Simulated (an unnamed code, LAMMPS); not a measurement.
# Charge trapping in amorphous 63SiO2-37Rb2O (mol %) (105 atoms), part 2 of 5

Does an extra electron or hole in amorphous 63SiO2-37Rb2O (mol %) (105 atoms) stay spread out, or do the atoms trap it?

unnamed code; Kohn-Sham DFT, RPBE, PAW (set soft_2), plane waves.

The cell: 22 Si, 26 Rb and 57 O. The quench rate of 100 K/ps is orders of magnitude faster than experiment. The starting topology of bonds comes from the classical model. The Brillouin zone is sampled at Γ only, in a cell whose shortest periodic width is 12 Å.

So far. Step 2 (Single point at the start): The r.m.s. force at the start is 0.67 eV/Å.

### Step 3. Relaxation

With the cell held, the atoms are moved downhill towards a nearby minimum.

File input.yaml:

```yaml
crystal:
  lattice:
    - [11.98206, 0.0, 0.0]
    - [0.0, 11.98206, 0.0]
    - [0.0, 0.0, 11.98206]
  atoms:
    [... the 105 atom lines of step 2 ...]
kpoints:
  mp_grid: { grid: [1, 1, 1] }
hamiltonian:
  xc: rpbe
scf:
  occupations: { method: fixed }
output:
  forces: true
relax:
  f_tol: 0.05
  max_steps: 120
```

The run is started by

```bash
> dft run input.yaml --threads 4 --pin off --max-ram 8192MiB --backend cpu --events-out ev --progress --plain --runs-dir out
```

Numbers of over 12 decimals in the logs are rounded to 6 here.

Output:

```text
[...]
Crystal: 105 atoms, lattice volume = 1720.262 Å³
Basis set: ecut = 420 eV, 33401 PW (Γ), exchange–correlation on 162×162×162 points (8 copies of the dense FFT grid, shifted against one another)
Bands: 437, of which v1, the nominal top of the filled ones, is band 332 counted from 1 (331 counted from 0)
Symmetry: 1 space group operations
[...]
k-points: 1
[...]
SCF iter   1: F=—  HF=-131716.545645 eV  |F-HF|=—  |Δ(HF+E_count)|=         —  Δρ=3.97e-3  dr2=3.47e-1  ethr=1.77e-3  ⟨swp⟩=5.0  Hψ=1467  notcnv=0  defer=103
[...]
SCF iter   6: F=-131716.508583 eV  HF=-131716.508584 eV  |F-HF|=1.64e-7  |Δ(HF+E_count)|=   4.24e-5  Δρ=3.82e-5  dr2=2.70e-5  ethr=9.41e-9  ⟨swp⟩=3.0  Hψ=1449  notcnv=0
SCF 1 converged in 6 iterations: F = -131716.508583 eV  dr2 = 2.70e-5
[...]
relax step   1: F+E_penalty+E_count = -131716.50858336 eV  Δ(F+E_penalty+E_count) = +0.000e0 eV  max|allowed force component| = 2.113e0 eV/Å  Δτ_max = 0.0000 Å  (6 SCF iters, dr2 threshold 6.25e-5 eV, accepted)
[... from here on, the SCF cycles and remarks between the steps are left out ...]
relax step   2: F+E_penalty+E_count = -131719.64345132 eV  Δ(F+E_penalty+E_count) = -3.135e0 eV  max|allowed force component| = 1.525e0 eV/Å  Δτ_max = 0.1950 Å  (7 SCF iters, dr2 threshold 1.00e-4 eV, accepted)
relax step   3: F+E_penalty+E_count = -131721.22330218 eV  Δ(F+E_penalty+E_count) = -1.580e0 eV  max|allowed force component| = 8.548e-1 eV/Å  Δτ_max = 0.1995 Å  (7 SCF iters, dr2 threshold 1.00e-4 eV, accepted)
relax step   4: F+E_penalty+E_count = -131721.85906056 eV  Δ(F+E_penalty+E_count) = -6.358e-1 eV  max|allowed force component| = 5.478e-1 eV/Å  Δτ_max = 0.2000 Å  (7 SCF iters, dr2 threshold 1.00e-4 eV, accepted)
relax step   5: F+E_penalty+E_count = -131722.30652700 eV  Δ(F+E_penalty+E_count) = -4.475e-1 eV  max|allowed force component| = 2.911e-1 eV/Å  Δτ_max = 0.1941 Å  (7 SCF iters, dr2 threshold 9.42e-5 eV, accepted)
relax step   6: F+E_penalty+E_count = -131722.54108122 eV  Δ(F+E_penalty+E_count) = -2.346e-1 eV  max|allowed force component| = 2.487e-1 eV/Å  Δτ_max = 0.2000 Å  (7 SCF iters, dr2 threshold 2.39e-5 eV, accepted)
relax step   7: F+E_penalty+E_count = -131722.67686009 eV  Δ(F+E_penalty+E_count) = -1.358e-1 eV  max|allowed force component| = 3.032e-1 eV/Å  Δτ_max = 0.1923 Å  (7 SCF iters, dr2 threshold 1.75e-5 eV, accepted)
relax step   8: F+E_penalty+E_count = -131722.77903569 eV  Δ(F+E_penalty+E_count) = -1.022e-1 eV  max|allowed force component| = 2.964e-1 eV/Å  Δτ_max = 0.1934 Å  (7 SCF iters, dr2 threshold 6.71e-5 eV, accepted)
relax step   9: F+E_penalty+E_count = -131722.93927246 eV  Δ(F+E_penalty+E_count) = -1.602e-1 eV  max|allowed force component| = 4.035e-1 eV/Å  Δτ_max = 0.1935 Å  (7 SCF iters, dr2 threshold 8.39e-5 eV, accepted)
relax step  10: F+E_penalty+E_count = -131723.11700617 eV  Δ(F+E_penalty+E_count) = -1.777e-1 eV  max|allowed force component| = 3.170e-1 eV/Å  Δτ_max = 0.1948 Å  (6 SCF iters, dr2 threshold 1.00e-4 eV, accepted)
relax step  11: F+E_penalty+E_count = -131723.30891477 eV  Δ(F+E_penalty+E_count) = -1.919e-1 eV  max|allowed force component| = 3.343e-1 eV/Å  Δτ_max = 0.2000 Å  (7 SCF iters, dr2 threshold 6.21e-5 eV, accepted)
relax step  12: F+E_penalty+E_count = -131723.52760239 eV  Δ(F+E_penalty+E_count) = -2.187e-1 eV  max|allowed force component| = 3.086e-1 eV/Å  Δτ_max = 0.1953 Å  (7 SCF iters, dr2 threshold 6.90e-5 eV, accepted)
relax step  13: F+E_penalty+E_count = -131723.70088118 eV  Δ(F+E_penalty+E_count) = -1.733e-1 eV  max|allowed force component| = 3.122e-1 eV/Å  Δτ_max = 0.1952 Å  (6 SCF iters, dr2 threshold 8.11e-5 eV, accepted)
relax step  14: F+E_penalty+E_count = -131723.86289219 eV  Δ(F+E_penalty+E_count) = -1.620e-1 eV  max|allowed force component| = 3.479e-1 eV/Å  Δτ_max = 0.2000 Å  (6 SCF iters, dr2 threshold 8.30e-5 eV, accepted)
relax step  15: F+E_penalty+E_count = -131724.04575937 eV  Δ(F+E_penalty+E_count) = -1.829e-1 eV  max|allowed force component| = 3.613e-1 eV/Å  Δτ_max = 0.1950 Å  (6 SCF iters, dr2 threshold 1.00e-4 eV, accepted)
relax step  16: F+E_penalty+E_count = -131724.17126859 eV  Δ(F+E_penalty+E_count) = -1.255e-1 eV  max|allowed force component| = 3.809e-1 eV/Å  Δτ_max = 0.1970 Å  (7 SCF iters, dr2 threshold 1.00e-4 eV, accepted)
relax step  17: F+E_penalty+E_count = -131724.36773562 eV  Δ(F+E_penalty+E_count) = -1.965e-1 eV  max|allowed force component| = 3.484e-1 eV/Å  Δτ_max = 0.2000 Å  (7 SCF iters, dr2 threshold 1.00e-4 eV, accepted)
relax step  18: F+E_penalty+E_count = -131724.50549917 eV  Δ(F+E_penalty+E_count) = -1.378e-1 eV  max|allowed force component| = 2.319e-1 eV/Å  Δτ_max = 0.2000 Å  (6 SCF iters, dr2 threshold 1.00e-4 eV, accepted)
relax step  19: F+E_penalty+E_count = -131724.53749420 eV  Δ(F+E_penalty+E_count) = -3.200e-2 eV  max|allowed force component| = 1.769e-1 eV/Å  Δτ_max = 0.1040 Å  (7 SCF iters, dr2 threshold 2.38e-5 eV, accepted)
relax step  20: F+E_penalty+E_count = -131724.63784679 eV  Δ(F+E_penalty+E_count) = -1.004e-1 eV  max|allowed force component| = 2.474e-1 eV/Å  Δτ_max = 0.2000 Å  (7 SCF iters, dr2 threshold 1.39e-5 eV, accepted)
relax step  21: F+E_penalty+E_count = -131724.67153369 eV  Δ(F+E_penalty+E_count) = -3.369e-2 eV  max|allowed force component| = 2.594e-1 eV/Å  Δτ_max = 0.2000 Å  (7 SCF iters, dr2 threshold 3.56e-5 eV, accepted)
relax step  22: F+E_penalty+E_count = -131724.71772543 eV  Δ(F+E_penalty+E_count) = -4.619e-2 eV  max|allowed force component| = 2.011e-1 eV/Å  Δτ_max = 0.1072 Å  (6 SCF iters, dr2 threshold 6.73e-5 eV, accepted)
relax step  23: F+E_penalty+E_count = -131724.80313464 eV  Δ(F+E_penalty+E_count) = -8.541e-2 eV  max|allowed force component| = 3.535e-1 eV/Å  Δτ_max = 0.2000 Å  (7 SCF iters, dr2 threshold 2.43e-5 eV, accepted)
relax step  24: F+E_penalty+E_count = -131724.90939955 eV  Δ(F+E_penalty+E_count) = -1.063e-1 eV  max|allowed force component| = 4.473e-1 eV/Å  Δτ_max = 0.1952 Å  (6 SCF iters, dr2 threshold 7.51e-5 eV, accepted)
[...]
relax step  29: F+E_penalty+E_count = -131725.12207157 eV  Δ(F+E_penalty+E_count) = -1.537e-2 eV  max|allowed force component| = 1.502e-1 eV/Å  Δτ_max = 0.0467 Å  (6 SCF iters, dr2 threshold 1.53e-5 eV, accepted)
relax step  30: F+E_penalty+E_count = -131725.14911056 eV  Δ(F+E_penalty+E_count) = -2.704e-2 eV  max|allowed force component| = 1.555e-1 eV/Å  Δτ_max = 0.2000 Å  (7 SCF iters, dr2 threshold 1.43e-5 eV, accepted)
relax step  31: F+E_penalty+E_count = -131725.17379657 eV  Δ(F+E_penalty+E_count) = -2.469e-2 eV  max|allowed force component| = 4.243e-1 eV/Å  Δτ_max = 0.1923 Å  (7 SCF iters, dr2 threshold 1.54e-5 eV, accepted)
relax step  32: F+E_penalty+E_count = -131725.20481611 eV  Δ(F+E_penalty+E_count) = -3.102e-2 eV  max|allowed force component| = 5.424e-1 eV/Å  Δτ_max = 0.1769 Å  (6 SCF iters, dr2 threshold 1.00e-4 eV, accepted)
relax step  33: F+E_penalty+E_count = -131725.24762054 eV  Δ(F+E_penalty+E_count) = -4.280e-2 eV  max|allowed force component| = 4.702e-1 eV/Å  Δτ_max = 0.1472 Å  (6 SCF iters, dr2 threshold 1.00e-4 eV, accepted)
relax step  34: F+E_penalty+E_count = -131725.31778514 eV  Δ(F+E_penalty+E_count) = -7.016e-2 eV  max|allowed force component| = 2.072e-1 eV/Å  Δτ_max = 0.2000 Å  (6 SCF iters, dr2 threshold 1.00e-4 eV, accepted)
relax step  35: F+E_penalty+E_count = -131725.31103550 eV  Δ(F+E_penalty+E_count) = +6.750e-3 eV  max|allowed force component| = 2.202e-1 eV/Å  Δτ_max = 0.1625 Å  (7 SCF iters, dr2 threshold 8.34e-6 eV, rejected (line search))
relax step  36: F+E_penalty+E_count = -131725.34359141 eV  Δ(F+E_penalty+E_count) = -2.581e-2 eV  max|allowed force component| = 1.141e-1 eV/Å  Δτ_max = 0.0812 Å  (9 SCF iters, accepted)
relax step  37: F+E_penalty+E_count = -131725.36671357 eV  Δ(F+E_penalty+E_count) = -2.312e-2 eV  max|allowed force component| = 7.719e-2 eV/Å  Δτ_max = 0.0976 Å  (7 SCF iters, dr2 threshold 2.53e-6 eV, accepted)
relax step  38: F+E_penalty+E_count = -131725.38270399 eV  Δ(F+E_penalty+E_count) = -1.599e-2 eV  max|allowed force component| = 1.456e-1 eV/Å  Δτ_max = 0.1474 Å  (9 SCF iters, accepted)
relax step  39: F+E_penalty+E_count = -131725.39212844 eV  Δ(F+E_penalty+E_count) = -9.424e-3 eV  max|allowed force component| = 2.016e-1 eV/Å  Δτ_max = 0.1714 Å  (7 SCF iters, dr2 threshold 9.69e-6 eV, accepted)
relax step  40: F+E_penalty+E_count = -131725.33073278 eV  Δ(F+E_penalty+E_count) = +6.140e-2 eV  max|allowed force component| = 4.295e-1 eV/Å  Δτ_max = 0.2000 Å  (7 SCF iters, dr2 threshold 4.06e-5 eV, rejected (line search))
relax step  41: F+E_penalty+E_count = -131725.41975149 eV  Δ(F+E_penalty+E_count) = -2.762e-2 eV  max|allowed force component| = 4.951e-2 eV/Å  Δτ_max = 0.1000 Å  (10 SCF iters, accepted)
relax step  42: F+E_penalty+E_count = -131725.42382809 eV  Δ(F+E_penalty+E_count) = -4.077e-3 eV  max|allowed force component| = 5.849e-2 eV/Å  Δτ_max = 0.0975 Å  (9 SCF iters, accepted)
relax step  43: F+E_penalty+E_count = -131725.41635189 eV  Δ(F+E_penalty+E_count) = +7.476e-3 eV  max|allowed force component| = 6.909e-2 eV/Å  Δτ_max = 0.1500 Å  (9 SCF iters, rejected (line search))
relax step  44: F+E_penalty+E_count = -131725.42848656 eV  Δ(F+E_penalty+E_count) = -4.658e-3 eV  max|allowed force component| = 5.520e-2 eV/Å  Δτ_max = 0.0649 Å  (9 SCF iters, accepted)
relax step  45: F+E_penalty+E_count = -131725.42784920 eV  Δ(F+E_penalty+E_count) = +6.374e-4 eV  max|allowed force component| = 4.399e-2 eV/Å  Δτ_max = 0.0750 Å  (7 SCF iters, dr2 threshold 2.71e-6 eV, rejected (line search))
relax step  46: F+E_penalty+E_count = -131725.43129733 eV  Δ(F+E_penalty+E_count) = -2.811e-3 eV  max|allowed force component| = 2.777e-2 eV/Å  Δτ_max = 0.0366 Å  (9 SCF iters, accepted)
SCF converged after 9 iterations
Free energy (F): -131725.431297 eV
[...]
Internal energy: -131725.431297 eV  (E = F + TS)
E sigma→0 (E₀):  -131725.431297 eV
Fermi energy:    5.663745 eV
[...]
--- Forces (eV/Å), atoms counted from 1 ---
  atom   1  Si    -0.00192574    -0.00679200    -0.00689028
  atom   2  Si    -0.00245127    -0.00401558     0.00741936
  atom   3  Si    -0.00319818    -0.00335862     0.00211864
  atom   4  Si    -0.00361653     0.00826100    -0.00011937
  atom   5  Si    -0.00110090     0.01024103     0.00635766
  atom   6  Si     0.01129293     0.00441313    -0.00843838
  atom   7  Si    -0.01195731    -0.00083503     0.00663231
  atom   8  Si    -0.01141864     0.02776534     0.00369739
  atom   9  Si    -0.01324610    -0.00463275    -0.00395252
  atom  10  Si    -0.00730212     0.00026971    -0.00529451
  atom  11  Si     0.01732390    -0.00125435     0.00714874
  atom  12  Si    -0.00020288    -0.00321735    -0.00329330
  atom  13  Si    -0.00903699     0.00292244    -0.01578179
  atom  14  Si    -0.00199142     0.00383770     0.00064771
[...]
atom 104  O      0.00191357     0.00111525    -0.00355456
  atom 105  O      0.00194666    -0.00099374    -0.00336236
  max |Σ_I F_I| component: 4.36e-5 eV/Å
--- Relaxed structure (46 steps of the walk, 42 accepted, 0 SCFs on fresh bases) ---
  F+E_penalty+E_count = -131725.43129733 eV   max|allowed force component| = 2.777e-2 eV/Å
  atoms:
    - { symbol: Si, position: [0.574223, 0.196148, 0.104143] }
    - { symbol: Si, position: [0.782848, 0.405304, 0.883914] }
    - { symbol: Si, position: [0.586735, 0.075885, 0.863551] }
    - { symbol: Si, position: [0.842554, 0.031046, 0.769298] }
[...]
- { symbol: O, position: [0.323564, 0.831985, 0.423773] }
```

Elapsed: 8.5 min, on 4 threads of AMD EPYC 7R43, shared host; peak memory 2.1 GiB.

The relaxation converged after 46 steps, 8.92 eV below its start, with a largest force component of 0.028 eV/Å.

(Part 2 of 5 ends here.)

[Logs are printed without paths, hosts, clocks, repeated set-up lines and the standing remarks that a program may print on its own settings, such as how far it seeks lower states.]

[Hosts, paths, dates, database ids (printed as entryN), source tags and the programs' standing remarks are cut or masked in the printed files.]
